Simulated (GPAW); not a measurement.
Records of electronic-structure calculations.

```cif
data_yas
_symmetry_space_group_name_H-M 'P 1'
_symmetry_Int_Tables_number 1
_cell_length_a 4.6046
_cell_length_b 4.6046
_cell_length_c 11.4000
_cell_angle_alpha 90.000
_cell_angle_beta 90.000
_cell_angle_gamma 120.000
_cell_volume 209.33
loop_
_atom_site_label
_atom_site_type_symbol
_atom_site_fract_x
_atom_site_fract_y
_atom_site_fract_z
_atom_site_occupancy
Y1 Y 0.33333 0.66667 0.49389 1
As2 As 0.66667 0.33333 0.50614 1
_calc_subject 'YAs (honeycomb monolayer): one start, several treatments of the self-energy'
_calc_method 'DFT, LDA, plane waves, PAW (and 3 further levels or steps)'
_calc_program 'GPAW 26.7.0'
_calc_settings_of_one_run 'cutoff 450 eV, GPAW PAW setups 1.2.1 data release, 6×6×1 k-mesh, nbands 350'
_calc_cost '4 runs, 9.6 min in all on 4 MPI ranks of Arm Neoverse V1, shared host (the runs of this entry)'
_calc_notes 'The structure was relaxed with LDA. Limits: no spin-orbit coupling. Bands and cutoff are finite, so the gap is not at the basis limit. The miss can reach some tenths of an eV and take either sign; the mesh is an error of its own. The program warns of a poor linear fit in the extrapolation of some level, so the extrapolated values are rough.'
_calc_one_shot_hse06 '2.444 eV'
_calc_g0w0_extrapolated_in_the_cutoff '3.122 eV'
_calc_one_shot_hartree_fock '7.438 eV'
_calc_known_limits 'not at the basis limit; no spin-orbit coupling'
```

[Paths, hosts, dates, memory and timing lines, banners, echoed tables and standing remarks are left out of the program output.]

[Logs are printed without paths, hosts, clocks, repeated set-up lines and the standing remarks that a program may print on its own settings, such as how far it seeks lower states.]

[Runs of the session that timed out or met a known fault of the program may be left out.]

[Hosts, paths, dates, database ids (printed as entryN), source tags and the programs' standing remarks are cut or masked in the printed files.]
